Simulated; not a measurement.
## SrHfO3 (model cell, started as cubic perovskite with Hf in the octahedra), mode at q = (-0.5, -0.5, -0.5) of 175.8i cm⁻¹, pattern of space group no. 74: energy from the parent against largest atomic shift, fitted and tested on a withheld row

System: SrHfO3 (model cell, started as cubic perovskite with Hf in the octahedra), mode at q = (-0.5, -0.5, -0.5) of 175.8i cm⁻¹, pattern of space group no. 74, 2 Sr, 2 Hf and 6 O in the cell. Cell as run: a = 5.807, b = 5.807, c = 5.807 Å, angles 90.0, 60.0, 60.0°, 10 atoms. From the study “SrHfO3 (model cell, started as cubic perovskite with Hf in the octahedra): a soft mode frozen in”.

Method: DFT PBEsol, scalar-relativistic, plane waves, PAW; PAW set soft_1. Settings shared by all rows: cutoff 420 eV. Each path keeps the symmetry of its pattern, so a lower phase may lie along a pattern not tried. Spin-orbit coupling is left out, which can matter for the heavy elements here. The starting cell was built on a prototype and not taken from a measurement, so the phase need not exist.

Results; the value marked ? is withheld:

| largest atomic shift (Å) | energy from the parent (meV/atom) |
| --- | --- |
| 0 | 0.00 |
| 0.04 | ? |
| 0.08 | -2.29 |
| 0.14 | -6.74 |
| 0.22 | -15.28 |
| 0.32 | -27.07 |
| 0.45 | -35.16 |
| 0.6 | -14.11 |

Choose a law, fit it, and give the withheld energy from the parent (largest atomic shift = 0.04 Å).

**Law.** Measured from the parent, where it is zero, the energy is expanded in even powers of the amplitude, as for a mode whose two signs are alike. In symbols, E = c2 u² + c4 u⁴ + c6 u⁶, with energy from the parent in meV/atom.

**Fit.** Least squares on 6 rows gives c2 = -362.083, c4 = 974.387 and c6 = -215.225.

| largest atomic shift (Å) | computed | fit | computed − fit |
| --- | --- | --- | --- |
| 0.08 | -2.29 | -2.277 | -0.013 |
| 0.14 | -6.74 | -6.724 | -0.016 |
| 0.22 | -15.28 | -15.267 | -0.013 |
| 0.32 | -27.07 | -27.091 | 0.021 |
| 0.45 | -35.16 | -35.153 | -0.007 |
| 0.6 | -14.11 | -14.111 | 0.001 |

The quadratic term is negative, so the parent is unstable along this mode; the fit's minimum lies at u = 0.446 Å, 35.2 meV/atom down.

**Prediction.** At largest atomic shift = 0.04 Å the law predicts -0.577 meV/atom. The computed value is -0.58 meV/atom, within one unit of its last digit of the prediction. The row lies between zero, where the law vanishes, and the first fitted row, so this is an interpolation. The miss is of the size of the rounding of the printed values.

Measured cost of this study's runs, whether or not they are used above (PBEsol, SrHfO3, cutoff 420 eV), all on 4 threads of Arm Neoverse V1, shared host:

| run | atoms | k-mesh | q-mesh | runs | wall time |
| --- | --- | --- | --- | --- | --- |
| SCF | 5 | 4×4×4 | – | 1 | 0.89 s |
| cell relaxation | 5 | 6×6×6 | – | 1 | 7.2 s |
| cell relaxation | 5 | 8×8×8 | – | 1 | 3.8 s |
| DFPT phonons | 5 | 8×8×8 | – | 1 | 90 s |
| DFPT phonons | 5 | 8×8×8 | 4×4×4 | 1 | 18 min |
| SCF | 10 | 6×6×6 | – | 24 | 3.6 to 12 s each |
| cell relaxation | 10 | 6×6×6 | – | 4 | 13 to 52 s each |
| DFPT phonons | 10 | 6×6×6 | – | 2 | 7.8 to 9.8 min each |

[Hosts, paths, dates, database ids (printed as entryN), source tags and the programs' standing remarks are cut or masked in the printed files.]
